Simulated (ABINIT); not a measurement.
## CsH (invented, zincblende type): electron–phonon self-energy of the band edges in ABINIT

How far do phonons shift the band edges of CsH (invented, zincblende type), and how fast does the sum over wavevectors converge?

Main program and level: ABINIT 10.8.3; DFT PBEsol, scalar-relativistic, plane waves, PseudoDojo norm-conserving pseudopotentials.

**1. The starting structure**

The structure is cubic, space group F-43m (No. 216). The conventional cell has a = 6.664 Å, b = 6.664 Å, c = 6.664 Å, α = 90.00°, β = 90.00°, γ = 90.00°. Nearest to Cs lie 4 H at 2.89 Å. Nearest to H lie 4 Cs at 2.89 Å. Farther neighbours are not listed.

**2. Relaxation**

Gaps and masses hang on the geometry, which is therefore relaxed at this level first.

The input, relax.abi:

```
# relaxation
ionmov 2
optcell 2
ecutsm 0.5
dilatmx 1.08
ntime 40
tolmxf 2.0d-06
tolvrs 1.0d-14
prtwf 0
prtden 0
chksymtnons 0

# basis, mesh and filling
ecut 36.0
ngkpt 4 4 4
nshiftk 1
shiftk 0.0 0.0 0.0
istwfk *1
occopt 1
nband 5
nstep 100
diemac 9.0
prtebands 0
prtgsr 0

# cell and atoms
acell 8.90530575 8.90530575 8.90530575
rprim 
    -0.7071067812 0.0 0.7071067812
    0.0 0.7071067812 0.7071067812
    -0.7071067812 0.7071067812 0.0
ntypat 2
znucl 55 1
natom 2
typat 1 2
xred 
    0.0 0.0 0.0
    0.25 0.25 0.25
pp_dirpath "./pseudo"
pseudos "Cs.upf, H.upf"
```

Run with:

```sh
$ OMP_NUM_THREADS=1 mpirun -n 4 abinit relax.abi > relax.log
```

Numbers of over 12 decimals in the logs are rounded to 6 here.

The program printed:

```text
- input  file    -> relax.abi
- output file    -> relax.abo
- root for input  files -> relaxi
- root for output files -> relaxo

 Symmetries : space group F-4 3 m (#216); Bravais cF (face-center cubic)
================================================================================
 Values of the parameters that define the memory need of the present run
     intxc =       0    ionmov =       2      iscf =       7    lmnmax =       8
[...]
0.04688    0.09375
           xangst     -3.9310766206E-30  4.0766030214E-30 -1.2035773863E-29
[...]
xcart     -7.4286581928E-30  7.7036632345E-30 -2.2744316315E-29
                      -3.2358963918E+00  3.2358963918E+00  3.2358963918E+00
             xred     -1.7784346723E-30 -1.7359418035E-30  2.9262863482E-30
                       2.5000000000E-01  2.5000000000E-01  2.5000000000E-01
            znucl       55.00000    1.00000

================================================================================
[key lines of the parts left out:]
pressure_GPa:   1.7246E-05
Total energy (etotal) [Ha]= -2.39534722532416E+01
```

It took 23 s on 4 MPI ranks of Arm Neoverse V1, shared host; peak memory 0.12 GiB; 93 s of CPU time.

The steps of the relaxation:

```
step  energy less that of the first step (eV)  largest force (eV/Å)  volume (Å³)
   1                                   0.0000                0.0000        74.00
   2                                  -0.0006                0.0000        74.15
   3                                  -0.0123                0.0000        80.04
   4                                  -0.0123                0.0000        80.32
   5                                  -0.0123                0.0000        80.34
```

```
conventional cell, symmetrised  before  after  change
                         a (Å)   6.664  6.849  +2.8 %
                         b (Å)   6.664  6.849  +2.8 %
                         c (Å)   6.664  6.849  +2.8 %
              volume (Å³/atom)   37.00  40.17  +8.6 %
```

The relaxed structure:

```
Cs H
1.0
    -3.42473    0.00000    3.42473
     0.00000    3.42473    3.42473
    -3.42473    3.42473    0.00000
Cs H
1 1
Direct
  0.00000 0.00000 0.00000
  0.25000 0.25000 0.25000
```

This step gave:

```yaml
free_energy: -651.8072 eV
volume_per_atom: 40.17 Å³
pressure: 1.72e-5 GPa
```

The cell grew by 8.6 % in volume.

**3. Ground state**

The ground state, with its potential written out for the Sternheimer part of the self-energy.

The input, gs.abi:

```
# ground state
tolvrs 1.0d-16
prtden 1
prtwf 1

# basis, mesh and filling
ecut 36.0
ngkpt 4 4 4
nshiftk 1
shiftk 0.0 0.0 0.0
istwfk *1
occopt 1
nband 5
nstep 100
diemac 9.0
prtebands 0
prtgsr 0

# cell and atoms
acell 9.152497127 9.152497127 9.152497127
rprim 
    -0.7071067812 0.0 0.7071067812
    0.0 0.7071067812 0.7071067812
    -0.7071067812 0.7071067812 0.0
ntypat 2
znucl 55 1
natom 2
typat 1 2
xred 
    0.0 0.0 0.0
    0.25 0.25 0.25
pp_dirpath "./pseudo"
pseudos "Cs.upf, H.upf"

prtpot 1
```

Run with:

```sh
$ OMP_NUM_THREADS=1 mpirun -n 4 abinit gs.abi > gs.log
```

The program printed:

```text
- input  file    -> gs.abi
- output file    -> gs.abo
- root for input  files -> gsi
- root for output files -> gso

 Symmetries : space group F-4 3 m (#216); Bravais cF (face-center cubic)
================================================================================
 Values of the parameters that define the memory need of the present run
     intxc =       0    ionmov =       0      iscf =       7    lmnmax =       8
     lnmax =       8     mgfft =      50  mpssoang =       4    mqgrid =    3001
[...]
wtk        0.01563    0.12500    0.06250    0.09375    0.37500    0.18750
                         0.04688    0.09375
           xangst      0.0000000000E+00  0.0000000000E+00  0.0000000000E+00
[...]
xcart      0.0000000000E+00  0.0000000000E+00  0.0000000000E+00
                      -3.2358963917E+00  3.2358963917E+00  3.2358963917E+00
             xred      0.0000000000E+00  0.0000000000E+00  0.0000000000E+00
                       2.5000000000E-01  2.5000000000E-01  2.5000000000E-01
            znucl       55.00000    1.00000

================================================================================
[key lines of the parts left out:]
pressure_GPa:  -5.4966E-03
```

Run time: 6.7 s. Hardware: 4 MPI ranks; peak memory 0.1 GiB; 27 s of CPU time.

This step gave:

```
pressure : -0.005497 GPa
```

The run ends at a pressure of -0.01 GPa.

**4. Linear response on the coarse mesh**

Phonons and first-order potentials on the 4×4×4 mesh, with the field response for the long-range dipole terms.

The input, dfpt.abi:

```
ndtset 9

# common to the responses
getwfk_filepath "gso_WFK"
nqpt 1
kptopt 3
rfphon 1
rfatpol 1 2
rfdir 1 1 1
tolvrs 1.0d-08
prtpot 1
prtwf 0
prepgkk 0

# d/dk
qpt1 0.0 0.0 0.0
kptopt1 2
rfphon1 0
rfelfd1 2
iscf1 -3
tolvrs1 0.0
tolwfr1 1.0d-18
prtwf1 1
prtpot1 0

# zone centre: displacements and field
qpt2 0.0 0.0 0.0
kptopt2 2
rfelfd2 3
getddk2 1

# the other wavevectors
qpt3 0.25 0.0 0.0
qpt4 0.5 0.0 0.0
qpt5 0.25 0.25 0.0
qpt6 0.5 0.25 0.0
qpt7 -0.25 0.25 0.0
qpt8 0.5 0.5 0.0
qpt9 -0.25 0.5 0.25
getwfq_filepath3 "gso_WFK"
getwfq_filepath4 "gso_WFK"
getwfq_filepath5 "gso_WFK"
getwfq_filepath6 "gso_WFK"
getwfq_filepath7 "gso_WFK"
getwfq_filepath8 "gso_WFK"
getwfq_filepath9 "gso_WFK"

# basis, mesh and filling
ecut 36.0
ngkpt 4 4 4
nshiftk 1
shiftk 0.0 0.0 0.0
istwfk *1
occopt 1
nband 5
nstep 100
diemac 9.0
prtebands 0
prtgsr 0

# cell and atoms
acell 9.152497127 9.152497127 9.152497127
rprim 
    -0.7071067812 0.0 0.7071067812
    0.0 0.7071067812 0.7071067812
    -0.7071067812 0.7071067812 0.0
ntypat 2
znucl 55 1
natom 2
typat 1 2
xred 
    0.0 0.0 0.0
    0.25 0.25 0.25
pp_dirpath "./pseudo"
pseudos "Cs.upf, H.upf"
```

Run with:

```sh
$ OMP_NUM_THREADS=1 mpirun -n 4 abinit dfpt.abi > dfpt.log
```

The program printed:

```text
- input  file    -> dfpt.abi
- output file    -> dfpt.abo
- root for input  files -> dfpti
- root for output files -> dfpto

 DATASET    1 : space group F-4 3 m (#216); Bravais cF (face-center cubic)
================================================================================
 Values of the parameters that define the memory need for DATASET  1 (RF).
     intxc =       0      iscf =      -3    lmnmax =       8     lnmax =       8
     mgfft =      50  mpssoang =       4    mqgrid =    3001     natom =       2
[...]
[...]
                       outvars : Printing only first  50 k-points.
           xangst      0.0000000000E+00  0.0000000000E+00  0.0000000000E+00
[...]
xcart      0.0000000000E+00  0.0000000000E+00  0.0000000000E+00
                      -3.2358963917E+00  3.2358963917E+00  3.2358963917E+00
             xred      0.0000000000E+00  0.0000000000E+00  0.0000000000E+00
                       2.5000000000E-01  2.5000000000E-01  2.5000000000E-01
            znucl       55.00000    1.00000

================================================================================
```

The job ended after 11 min (4 MPI ranks; peak memory 0.17 GiB; 44 min of CPU time).

ε∞:

```
2.64 0.00 0.00
0.00 2.64 0.00
0.00 0.00 2.64
```

The ε∞ is isotropic, 2.64.

**5. Bands for the sum**

The sum over wavevectors needs wavefunctions at k + q, with a few empty bands.

The input, nscf4_15.abi:

```
# bands on the mesh of the sum
iscf -2
getden_filepath "gso_DEN"
tolwfr 1.0d-16
nbdbuf 4
prtwf 1

# basis, mesh and filling
ecut 36.0
ngkpt 4 4 4
nshiftk 1
shiftk 0.0 0.0 0.0
istwfk *1
occopt 1
nband 19
nstep 100
diemac 9.0
prtebands 0
prtgsr 0

# cell and atoms
acell 9.152497127 9.152497127 9.152497127
rprim 
    -0.7071067812 0.0 0.7071067812
    0.0 0.7071067812 0.7071067812
    -0.7071067812 0.7071067812 0.0
ntypat 2
znucl 55 1
natom 2
typat 1 2
xred 
    0.0 0.0 0.0
    0.25 0.25 0.25
pp_dirpath "./pseudo"
pseudos "Cs.upf, H.upf"
```

Run with:

```sh
$ OMP_NUM_THREADS=1 mpirun -n 4 abinit nscf4_15.abi > nscf4_15.log
```

The program printed:

```text
- input  file    -> nscf4_15.abi
- output file    -> nscf4_15.abo
- root for input  files -> nscf4_15i
- root for output files -> nscf4_15o

 Symmetries : space group F-4 3 m (#216); Bravais cF (face-center cubic)
================================================================================
 Values of the parameters that define the memory need of the present run
     intxc =       0    ionmov =       0      iscf =      -2    lmnmax =       8
     lnmax =       8     mgfft =      50  mpssoang =       4    mqgrid =    3001
[...]
typat      1  2
              wtk        0.01563    0.12500    0.06250    0.09375    0.37500    0.18750
                         0.04688    0.09375
           xangst      0.0000000000E+00  0.0000000000E+00  0.0000000000E+00
[...]
xcart      0.0000000000E+00  0.0000000000E+00  0.0000000000E+00
                      -3.2358963917E+00  3.2358963917E+00  3.2358963917E+00
             xred      0.0000000000E+00  0.0000000000E+00  0.0000000000E+00
                       2.5000000000E-01  2.5000000000E-01  2.5000000000E-01
            znucl       55.00000    1.00000

================================================================================
```

Elapsed: 20 s, on 4 MPI ranks; peak memory 0.09 GiB.

Numbers from this step:

* gap on the mesh of this run: 2.723 eV

**6. The electron–phonon self-energy, k-mesh 4×4×4, fine mesh 4×4×4**

The Fan–Migdal and Debye–Waller terms at the band edges. High empty bands enter by the Sternheimer equation, and the divergence of polar coupling at the zone centre is integrated analytically.

The input, eph_q4.abi:

```
# electron-phonon self-energy
optdriver 7
eph_task 4
getddb_filepath "merged_DDB"
getdvdb_filepath "merged_DVDB"
getwfk_filepath "nscf4_15o_WFK"
getpot_filepath "gso_POT"
ddb_ngqpt 4 4 4
eph_ngqpt_fine 4 4 4
eph_stern 1
eph_intmeth 1
zcut 0.01 eV
tmesh 0.0 100.0 9
gw_qprange 0
symsigma 1
eph_frohl_ntheta 12
nfreqsp 241
freqspmax 2.4 eV
prtphdos 0
mixprec 1
boxcutmin 1.1
tolwfr 1.0d-14

# basis, mesh and filling
ecut 36.0
ngkpt 4 4 4
nshiftk 1
shiftk 0.0 0.0 0.0
istwfk *1
occopt 1
nband 15
nstep 100
diemac 9.0
prtebands 0
prtgsr 0

# cell and atoms
acell 9.152497127 9.152497127 9.152497127
rprim 
    -0.7071067812 0.0 0.7071067812
    0.0 0.7071067812 0.7071067812
    -0.7071067812 0.7071067812 0.0
ntypat 2
znucl 55 1
natom 2
typat 1 2
xred 
    0.0 0.0 0.0
    0.25 0.25 0.25
pp_dirpath "./pseudo"
pseudos "Cs.upf, H.upf"
```

The input, mrgddb.in:

```
merged_DDB
merged
8
dfpto_DS2_DDB
dfpto_DS3_DDB
dfpto_DS4_DDB
dfpto_DS5_DDB
dfpto_DS6_DDB
dfpto_DS7_DDB
dfpto_DS8_DDB
dfpto_DS9_DDB
```

The input, mrgdv.in:

```
merged_DVDB
merged
28
dfpto_DS2_POT1
dfpto_DS2_POT4
dfpto_DS3_POT1
dfpto_DS3_POT2
dfpto_DS3_POT4
dfpto_DS3_POT5
dfpto_DS4_POT1
dfpto_DS4_POT2
dfpto_DS4_POT4
dfpto_DS4_POT5
dfpto_DS5_POT1
dfpto_DS5_POT4
dfpto_DS6_POT1
dfpto_DS6_POT2
dfpto_DS6_POT3
dfpto_DS6_POT4
dfpto_DS6_POT5
dfpto_DS6_POT6
dfpto_DS7_POT1
dfpto_DS7_POT3
dfpto_DS7_POT4
dfpto_DS7_POT6
dfpto_DS8_POT1
dfpto_DS8_POT4
dfpto_DS9_POT1
dfpto_DS9_POT2
dfpto_DS9_POT4
dfpto_DS9_POT5
```

Run with:

```sh
$ OMP_NUM_THREADS=1 mpirun -n 4 abinit eph_q4.abi > eph_q4.log
```

The program printed:

```text
- input  file    -> eph_q4.abi
- output file    -> eph_q4.abo
- root for input  files -> eph_q4i
- root for output files -> eph_q4o

 Symmetries : space group F-4 3 m (#216); Bravais cF (face-center cubic)
================================================================================
 Values of the parameters that define the memory need of the present run
     intxc =       0    ionmov =       0      iscf =       7    lmnmax =       8
     lnmax =       8     mgfft =      30  mpssoang =       4    mqgrid =    3001
[...]
tolwfr      1.00000000E-14
            tmesh      0.00000000E+00  1.00000000E+02  9.00000000E+00
            typat      1  2
           xangst      0.0000000000E+00  0.0000000000E+00  0.0000000000E+00
[...]
xcart      0.0000000000E+00  0.0000000000E+00  0.0000000000E+00
                      -3.2358963917E+00  3.2358963917E+00  3.2358963917E+00
             xred      0.0000000000E+00  0.0000000000E+00  0.0000000000E+00
                       2.5000000000E-01  2.5000000000E-01  2.5000000000E-01
             zcut      3.67493222E-04 Hartree
            znucl       55.00000    1.00000

================================================================================
```

Wall time 8.9 s (4 MPI ranks); peak memory 0.1 GiB.

Bands 1 to 5 are filled; E_QP and Z are left blank where the level sits near a pole and the linearised equation fails. Self energy, by row:

```
T (K)     k1   k2    k3  band  E_KS (eV)  E_QP (eV)  E_QP - E_KS (eV)  Re Sigma(E_KS) (eV)  Im Sigma(E_KS) (eV)      Z  Fan-Migdal (eV)  Debye-Waller (eV)
    0  -0.25  0.5  0.25     5      0.612      0.815             0.203                 0.31               -0.006  0.654           -2.104              2.414
    0  -0.25  0.5  0.25     6      4.042          -                 -                0.054               -0.106      -            0.035              0.018
  300  -0.25  0.5  0.25     5      0.612      0.803              0.19                0.358               -0.015  0.532           -7.447              7.805
  300  -0.25  0.5  0.25     6      4.042          -                 -                0.096               -0.197      -            -0.54              0.636
  600  -0.25  0.5  0.25     5      0.612          -                 -                0.464               -0.036      -           -13.94               14.4
  600  -0.25  0.5  0.25     6      4.042          -                 -                  0.2               -0.337      -            -1.08              1.281
    0    0.5  0.5     0     5      0.554          -                 -                0.412               -0.047      -           -1.938               2.35
    0    0.5  0.5     0     6      3.335      3.121            -0.214               -0.239               -0.001  0.895           -0.232             -0.007
  300    0.5  0.5     0     5      0.554          -                 -                0.472               -0.098      -           -6.925              7.398
  300    0.5  0.5     0     6      3.335      3.175             -0.16               -0.207               -0.003  0.772           -0.433              0.226
  600    0.5  0.5     0     5      0.554          -                 -                 0.52               -0.322      -           -13.09              13.61
  600    0.5  0.5     0     6      3.335      3.209            -0.126               -0.194               -0.005   0.65           -0.658              0.464
```

Non-adiabatic Allen-Heine-Cardona theory, fixed cell. The shift of the fundamental gap, on the mass shell by temperature:

```
temperature (K)  shift of the fundamental gap, on the mass shell (meV)
              0                                                   -549
            100                                                   -546
            200                                                   -550
            300                                                   -565
            400                                                   -590
            500                                                   -622
            600                                                   -658
            700                                                   -696
            800                                                   -735
```

**7. The electron–phonon self-energy, k-mesh 8×8×8, fine mesh 8×8×8**

A denser mesh for the sum, with the potentials interpolated from the coarse one.

eph_q8.abi, as its differences from eph_q4.abi of step 6:

```diff
@@ -5,6 +5,6 @@
 getdvdb_filepath "merged_DVDB"
-getwfk_filepath "nscf4_15o_WFK"
+getwfk_filepath "nscf8_15o_WFK"
 getpot_filepath "gso_POT"
 ddb_ngqpt 4 4 4
-eph_ngqpt_fine 4 4 4
+eph_ngqpt_fine 8 8 8
 eph_stern 1
@@ -25,3 +25,3 @@
 ecut 36.0
-ngkpt 4 4 4
+ngkpt 8 8 8
 nshiftk 1
```

Run with:

```sh
$ OMP_NUM_THREADS=1 mpirun -n 4 abinit eph_q8.abi > eph_q8.log
```

The program printed:

```text
- input  file    -> eph_q8.abi
- output file    -> eph_q8.abo
- root for input  files -> eph_q8i
- root for output files -> eph_q8o

 Symmetries : space group F-4 3 m (#216); Bravais cF (face-center cubic)
================================================================================
 Values of the parameters that define the memory need of the present run
     intxc =       0    ionmov =       0      iscf =       7    lmnmax =       8
     lnmax =       8     mgfft =      30  mpssoang =       4    mqgrid =    3001
[...]
tolwfr      1.00000000E-14
            tmesh      0.00000000E+00  1.00000000E+02  9.00000000E+00
            typat      1  2
           xangst      0.0000000000E+00  0.0000000000E+00  0.0000000000E+00
[...]
xcart      0.0000000000E+00  0.0000000000E+00  0.0000000000E+00
                      -3.2358963917E+00  3.2358963917E+00  3.2358963917E+00
             xred      0.0000000000E+00  0.0000000000E+00  0.0000000000E+00
                       2.5000000000E-01  2.5000000000E-01  2.5000000000E-01
             zcut      3.67493222E-04 Hartree
            znucl       55.00000    1.00000

================================================================================
```

Run time: 37 s. Hardware: 4 MPI ranks; peak memory 0.14 GiB.

Bands 1 to 5 are filled; E_QP and Z are left blank where the level sits near a pole and the linearised equation fails. Self energy, by row:

```
T (K)     k1   k2    k3  band  E_KS (eV)  E_QP (eV)  E_QP - E_KS (eV)  Re Sigma(E_KS) (eV)  Im Sigma(E_KS) (eV)      Z  Fan-Migdal (eV)  Debye-Waller (eV)
    0  -0.25  0.5  0.25     5      0.612          -                 -                0.282               -0.011      -           -2.138              2.419
    0  -0.25  0.5  0.25     6      4.042          -                 -               -0.343               -0.194      -           -0.363               0.02
  300  -0.25  0.5  0.25     5      0.612          -                 -                0.338               -0.032      -           -8.402               8.74
  300  -0.25  0.5  0.25     6      4.042          -                 -               -0.186               -0.275      -            -0.93              0.745
  600  -0.25  0.5  0.25     5      0.612          -                 -                0.391               -0.096      -           -15.88              16.27
  600  -0.25  0.5  0.25     6      4.042          -                 -               -0.054               -0.399      -           -1.553              1.499
    0    0.5  0.5     0     5      0.554          -                 -                0.382               -0.037      -           -1.973              2.355
    0    0.5  0.5     0     6      3.335      3.192            -0.143               -0.181               -0.003  0.788           -0.175             -0.007
  300    0.5  0.5     0     5      0.554          -                 -                0.481               -0.123      -           -7.791              8.272
  300    0.5  0.5     0     6      3.335      3.208            -0.127               -0.174                -0.01  0.728           -0.442              0.268
  600    0.5  0.5     0     5      0.554          -                 -                0.609               -0.276      -           -14.75              15.36
  600    0.5  0.5     0     6      3.335          -                 -                 -0.2               -0.034      -           -0.747              0.547
```

Non-adiabatic Allen-Heine-Cardona theory, fixed cell. Shift of the fundamental gap, on the mass shell against temperature:

```
temperature (K)  shift of the fundamental gap, on the mass shell (meV)
              0                                                   -463
            100                                                   -474
            200                                                   -491
            300                                                   -512
            400                                                   -536
            500                                                   -563
            600                                                   -591
            700                                                   -620
            800                                                   -648
```

On the mass shell the zero-point shift moves by +86 meV from the mesh before.

(Continued in part 2 of 3.)

[Launcher and loader lines and one remark on files are left out of these logs.]

[Logs are printed without paths, hosts, clocks, repeated set-up lines and the standing remarks that a program may print on its own settings, such as how far it seeks lower states.]

[Hosts, paths, dates, database ids (printed as entryN), source tags and the programs' standing remarks are cut or masked in the printed files.]
